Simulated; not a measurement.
# Current across vacuum gaps: Pt(111) / 4.0 Å vacuum / Pt(111) and others, part 2 of 2

The current across several gaps between the same faces, first Pt(111) / 4.0 Å vacuum / Pt(111).

unnamed code; plane-wave DFT, PBE, PAW files; density and current solved under bias between two reservoirs (Landauer), atoms on ideal sites.

So far. Step 2 (Gap of 4.0 Å): I/V at 0.4 V is 0.2349 G0 per cell.

## (3) Gap of 5.5 Å, plane to plane

The electrodes are moved to 5.5 Å; the physical settings stay.

The cell differs from the one that the last finished run ended in (c 63.285 → 64.785 Å).

input.yaml

```yaml
crystal:
  lattice:
    - [2.7731313745, 0.0, 0.0]
    - [-1.3865656872, 2.4016022183, 0.0]
    - [0.0, 0.0, 64.7850457142]
  atoms:
    - { symbol: Pt, position: [0.0, 0.0, 0.1080496266] }
    - { symbol: Pt, position: [0.3333333333, 0.6666666667, 0.1429998572] }
    - { symbol: Pt, position: [0.6666666667, 0.3333333333, 0.1779500878] }
    - { symbol: Pt, position: [0.0, 0.0, 0.2129003184] }
    - { symbol: Pt, position: [0.3333333333, 0.6666666667, 0.2478505489] }
    - { symbol: Pt, position: [0.6666666667, 0.3333333333, 0.2828007795] }
    - { symbol: Pt, position: [0.0, 0.0, 0.3177510101] }
    - { symbol: Pt, position: [0.3333333333, 0.6666666667, 0.3527012407] }
    - { symbol: Pt, position: [0.6666666667, 0.3333333333, 0.3876514712] }
    - { symbol: Pt, position: [0.0, 0.0, 0.4226017018] }
    - { symbol: Pt, position: [0.3333333333, 0.6666666667, 0.4575519324] }
    - { symbol: Pt, position: [0.0, 0.0, 0.5424480676] }
    - { symbol: Pt, position: [0.3333333333, 0.6666666667, 0.5773982982] }
    - { symbol: Pt, position: [0.6666666667, 0.3333333333, 0.6123485288] }
    - { symbol: Pt, position: [0.0, 0.0, 0.6472987593] }
    - { symbol: Pt, position: [0.3333333333, 0.6666666667, 0.6822489899] }
    - { symbol: Pt, position: [0.6666666667, 0.3333333333, 0.7171992205] }
    - { symbol: Pt, position: [0.0, 0.0, 0.7521494511] }
    - { symbol: Pt, position: [0.3333333333, 0.6666666667, 0.7870996816] }
    - { symbol: Pt, position: [0.6666666667, 0.3333333333, 0.8220499122] }
    - { symbol: Pt, position: [0.0, 0.0, 0.8570001428] }
    - { symbol: Pt, position: [0.3333333333, 0.6666666667, 0.8919503734] }
kpoints:
  mp_grid: { grid: [8, 8, 1] }
hamiltonian:
  xc: pbe
scf:
  occupations: { method: fermi_dirac, width: 0.1 }
  max_iter: 80
output:
  current_voltage:
    leads: [[4, 5], [15, 16]]
    bias: [0.4, 0.8]
    kmesh: [18, 18]
    de: 0.036
    electrode_ends: [10, 11]
  write_potential: true
  write_density: true
  volumetric_format: npy
```

Command:

```console
$ dft run input.yaml --threads 8 --pin off --max-ram 15360MiB --backend cpu --events-out ev --progress --plain --runs-dir out
```

Numbers of over 12 decimals in the logs are rounded to 6 here.

Log:

```text
[...]
Crystal: 22 atoms, lattice volume = 431.466 Å³
Basis set: ecut = 420 eV, 8473 PW (Γ)
Bands: 238, of which v1, the nominal top of the filled ones, is band 198 counted from 1 (197 counted from 0)
Symmetry: 12 space group operations
[...]
k-points: 10 of 64
[...]
SCF iter   1: F=—  HF=-275504.270357 eV  |F-HF|=—  |Δ(HF+E_count)|=         —  Δρ=1.99e-2  dr2=7.50e1  ethr=1.77e-3  ⟨swp⟩=6.8  Hψ=8943  notcnv=0  defer=83
[...]
SCF iter  11: F=-275504.048253 eV  HF=-275504.048253 eV  |F-HF|=2.62e-8  |Δ(HF+E_count)|=   4.47e-8  Δρ=1.19e-6  dr2=2.95e-8  ethr=2.53e-11  ⟨swp⟩=12.3  Hψ=9112  notcnv=0
SCF 1 converged in 11 iterations: F = -275504.048253 eV  dr2 = 2.95e-8
[...]
bias +0 V, iteration  1: dr2 1.42e-1 eV, mean Fermi level 16.6501 eV
bias +0 V, iteration  2: dr2 4.27e-3 eV, mean Fermi level 16.6480 eV
bias +0 V, iteration  3: dr2 2.45e-3 eV, mean Fermi level 16.6513 eV
bias +0 V, iteration  4: dr2 3.01e-4 eV, mean Fermi level 16.6508 eV
bias +0 V, iteration  5: dr2 7.81e-5 eV, mean Fermi level 16.6516 eV
bias +0 V, iteration  6: dr2 8.86e-6 eV, mean Fermi level 16.6514 eV
bias +0 V, iteration  7: dr2 2.63e-6 eV, mean Fermi level 16.6516 eV
bias +0 V, iteration  8: dr2 4.20e-7 eV, mean Fermi level 16.6514 eV
bias +0 V, iteration  9: dr2 6.81e-8 eV, mean Fermi level 16.6514 eV
bias +0.4 V, iteration  1: dr2 1.48e3 eV, mean Fermi level 16.6659 eV
bias +0.4 V, iteration  2: dr2 3.10e2 eV, mean Fermi level 16.6554 eV
bias +0.4 V, iteration  3: dr2 3.61e-1 eV, mean Fermi level 16.6501 eV
bias +0.4 V, iteration  4: dr2 2.28e-1 eV, mean Fermi level 16.6527 eV
bias +0.4 V, iteration  5: dr2 9.69e-3 eV, mean Fermi level 16.6529 eV
bias +0.4 V, iteration  6: dr2 1.06e-3 eV, mean Fermi level 16.6528 eV
bias +0.4 V, iteration  7: dr2 1.51e-5 eV, mean Fermi level 16.6527 eV
bias +0.4 V, iteration  8: dr2 8.02e-6 eV, mean Fermi level 16.6525 eV
bias +0.4 V, iteration  9: dr2 3.92e-6 eV, mean Fermi level 16.6525 eV
bias +0.4 V, iteration 10: dr2 5.24e-7 eV, mean Fermi level 16.6525 eV
bias +0.4 V, iteration 11: dr2 2.69e-8 eV, mean Fermi level 16.6525 eV
bias +0.8 V, iteration  1: dr2 5.93e-4 eV, mean Fermi level 16.6536 eV
bias +0.8 V, iteration  2: dr2 5.28e-4 eV, mean Fermi level 16.6531 eV
bias +0.8 V, iteration  3: dr2 9.59e-5 eV, mean Fermi level 16.6531 eV
bias +0.8 V, iteration  4: dr2 4.26e-5 eV, mean Fermi level 16.6530 eV
bias +0.8 V, iteration  5: dr2 3.99e-6 eV, mean Fermi level 16.6530 eV
bias +0.8 V, iteration  6: dr2 1.02e-6 eV, mean Fermi level 16.6530 eV
bias +0.8 V, iteration  7: dr2 1.01e-7 eV, mean Fermi level 16.6530 eV
bias +0.8 V, iteration  8: dr2 2.13e-8 eV, mean Fermi level 16.6530 eV
transmission: 145 of 1443 steps passed
transmission: 289 of 1443 steps passed
[...]
transmission: 1443 of 1443 steps passed
[...]
SCF converged after 11 iterations
Free energy (F): -275504.048253 eV
[...]
Internal energy: -275502.738132 eV  (E = F + TS)
E sigma→0 (E₀):  -275503.393192 eV
Entropy (-TS):   -1.310120 eV (-59.551 meV/atom)
Fermi energy:    16.645926 eV
[...]
--- Band table (eV; the first three rows and the last of 10) ---
  k-point 0: bands = [... 194 lower, 15.4243, 15.4243, 15.5306, 15.5722, 15.7344, 15.7344, 15.7344, 15.7344, ... 36 higher]
  k-point 1: bands = [... 194 lower, 15.3072, 15.3510, 15.4877, 15.4878, 15.6304, 15.6685, 15.7700, 15.7701, ... 36 higher]
  k-point 2: bands = [... 194 lower, 15.6786, 15.6940, 15.6940, 15.7024, 15.8566, 15.8567, 16.1400, 16.1401, ... 36 higher]
  k-point 9: bands = [... 194 lower, 16.6823, 16.6823, 16.7008, 16.7010, 20.5722, 20.5723, 20.5752, 20.5754, ... 36 higher]
--- Current–voltage curve ---
[...]
electrodes : end at 29.64 and 35.14 Å
  density    : 251 bands, filled at a thermal energy of 1.000e-1 eV; current at 300 K
[...]
+0.4     3.5559e-7           3.0830e-7            3.5505e-7      7.4899e-10     +0.398           5.08e-3           26.7   11
[...]
At 0 V the conductance is 8.5384e-7 S, 1.2821e13 S/m².
```

The job ended after 5.1 min (8 threads of Arm Neoverse V1, shared host; peak memory 5.3 GiB; 32 min of CPU time).

This step gave:

| Quantity | Value |
| --- | --- |
| free energy | -275504.0483 eV |
| energy at zero smearing | -275503.3932 eV |
| Fermi energy | 16.65 eV |
| conductance at 0 V | 1.28e13 S/m² |
| conductance at 0 V per cell | 0.01102 G₀ |
| current at 0.4 V | 3.56e-7 A |
| voltage drop at 0.4 V | 0.3982 V |
| current at 0.8 V | 8.59e-7 A |
| voltage drop at 0.8 V | 0.7966 V |
| I/V at the lowest positive bias, per cell | 0.01147 G₀ |

Cell area 6.660 Å². Current through one cell, I against bias:

```csv
bias (V),"current through one cell, I (μA)"
0.000,0
0.400,0.356
0.800,0.859
```

Curves for up to five of the biases; the window between the two Fermi levels is ±V/2. Transmission per spin, zone mean against energy, zero at the mean Fermi level; read off at these points:

```
energy (eV)      0 V   0.4 V    0.8 V
     -0.684        -       -   0.0155
     -0.648        -       -   0.0147
     -0.576        -       -   0.0152
     -0.540        -       -   0.0141
     -0.504        -       -   0.0140
     -0.432        -  0.0190   0.0183
     -0.396        -  0.0177   0.0185
     -0.360        -  0.0171   0.0185
     -0.324        -  0.0161   0.0189
     -0.252   0.0141  0.0142   0.0163
     -0.216   0.0141  0.0136   0.0146
     -0.180   0.0144  0.0126   0.0138
     -0.144   0.0145  0.0122   0.0134
     -0.108   0.0126  0.0123   0.0135
     -0.072   0.0122  0.0117   0.0127
     -0.036   0.0121  0.0113   0.0126
      0.000   0.0101  0.0113   0.0120
      0.036   0.0103  0.0116   0.0121
      0.072   0.0103  0.0107   0.0122
      0.108   0.0113  0.0107   0.0122
      0.180  0.00989  0.0109   0.0123
      0.216   0.0100  0.0103   0.0126
      0.252   0.0101  0.0105   0.0130
      0.324        -  0.0109   0.0122
      0.360        -  0.0110   0.0124
      0.396        -  0.0113   0.0117
      0.432        -  0.0115   0.0118
      0.504        -       -   0.0122
      0.540        -       -  0.00991
      0.576        -       -  0.01000
      0.648        -       -   0.0103
      0.684        -       -   0.0104
```

Open channels of the leads at 0 V, zone mean against energy, zero at the Fermi level:

```csv
energy (eV),channels left,channels right
-0.288,1.84,1.84
-0.252,1.97,1.97
-0.216,2.06,2.06
-0.180,2.08,2.08
-0.144,2.04,2.04
-0.108,1.93,1.93
-0.072,1.90,1.90
-0.036,1.91,1.91
0.000,1.84,1.84
0.036,1.79,1.79
0.072,1.72,1.72
0.108,1.60,1.60
0.144,1.44,1.44
0.180,1.23,1.23
0.216,1.16,1.16
0.252,1.21,1.21
0.288,1.05,1.05
```

Hartree potential energy less that at 0 V, planar mean against z:

| z (Å) | 0.4 V (eV) | 0.8 V (eV) |
| --- | --- | --- |
| 0 | -0.00115 | -0.00203 |
| 2 | 0.0732 | 0.147 |
| 4 | 0.147 | 0.294 |
| 6 | 0.200 | 0.400 |
| 8 | 0.201 | 0.401 |
| 10 | 0.201 | 0.401 |
| 12 | 0.201 | 0.402 |
| 14 | 0.201 | 0.401 |
| 16 | 0.201 | 0.401 |
| 18 | 0.201 | 0.400 |
| 20 | 0.200 | 0.399 |
| 22 | 0.200 | 0.399 |
| 24 | 0.200 | 0.399 |
| 26 | 0.199 | 0.399 |
| 28 | 0.198 | 0.397 |
| 30 | 0.198 | 0.398 |
| 32 | 0.0421 | 0.0972 |
| 34 | -0.185 | -0.375 |
| 36 | -0.196 | -0.394 |
| 38 | -0.199 | -0.398 |
| 40 | -0.199 | -0.398 |
| 42 | -0.199 | -0.398 |
| 44 | -0.199 | -0.398 |
| 46 | -0.199 | -0.398 |
| 48 | -0.198 | -0.397 |
| 50 | -0.198 | -0.397 |
| 52 | -0.199 | -0.398 |
| 54 | -0.198 | -0.398 |
| 56 | -0.199 | -0.399 |
| 58 | -0.199 | -0.399 |
| 60 | -0.176 | -0.350 |
| 62 | -0.104 | -0.208 |
| 64 | -0.0303 | -0.0603 |

I/V at 0.4 V is 0.01147 G0 per cell, against 0.2349 at 4 Å.

By hand for the two widest gaps: β = ln(0.235/0.0115) / (5.5 − 4) Å = 2.01 Å⁻¹, and ħ²β²/8m = 0.9525 eV Å² × β² = 3.86 eV.

## (4) Differences of the sweep at 4.0 Å

This step: plane-wave DFT, PBE, PAW files; density and current solved under bias between two reservoirs (Landauer), differences of the sweep.

The dI/dV by differences by bias:

```csv
bias (V),dI/dV by differences (G0 a cell)
0.200,0.235
0.600,0.216
```

## (5) Differences of the sweep at 5.5 Å

The dI/dV by differences by bias:

| bias (V) | dI/dV by differences (G0 a cell) |
| --- | --- |
| 0.200 | 0.0115 |
| 0.600 | 0.0162 |

## (6) Fit against the gap

This step: plane-wave DFT, PBE, PAW files; density and current solved under bias between two reservoirs (Landauer), atoms on ideal sites; fit of ln against the gap.

Conductance at 0 V against gap:

```csv
gap (Å),conductance at 0 V (S/m²)
4.000,3.0e14
5.500,1.3e13
```

Table of current at 0.8 V by gap:

```
gap (Å)  current at 0.8 V (μA)
  4.000                   14.0
  5.500                  0.859
```

## (7) What came out

| Quantity | Value |
| --- | --- |
| I/V at 0.4 V, gap 4 Å | 0.2349 G0 per cell |
| I/V at 0.4 V, gap 5.5 Å | 0.01147 G0 per cell |
| decay constant β between the two widest gaps | 2.01 Å⁻¹ |
| apparent barrier ħ²β²/8m from the widest gaps | 3.86 eV |

In words: Between the two widest gaps the current (at 0.4 V) falls by a factor of 7.5 per ångström (β = 2.0 Å⁻¹), an apparent barrier of 3.9 eV. The gaps are counted from plane to plane of nuclei. An apparent barrier under the work function is expected while the two surface potentials overlap. At 0.8 V the share of the bias that falls between the cuts in the two leads rises from 94 % at 4 Å to 99.6 % at 5.5 Å. On every other k-point the current at 5.5 Å differs by up to 26 % (at 0.8 V), so the mesh isn't converged. Spin-orbit coupling is left out, which matters for Pt.

[Logs are printed without paths, hosts, clocks, repeated set-up lines and the standing remarks that a program may print on its own settings, such as how far it seeks lower states.]

[Hosts, paths, dates, database ids (printed as entryN), source tags and the programs' standing remarks are cut or masked in the printed files.]
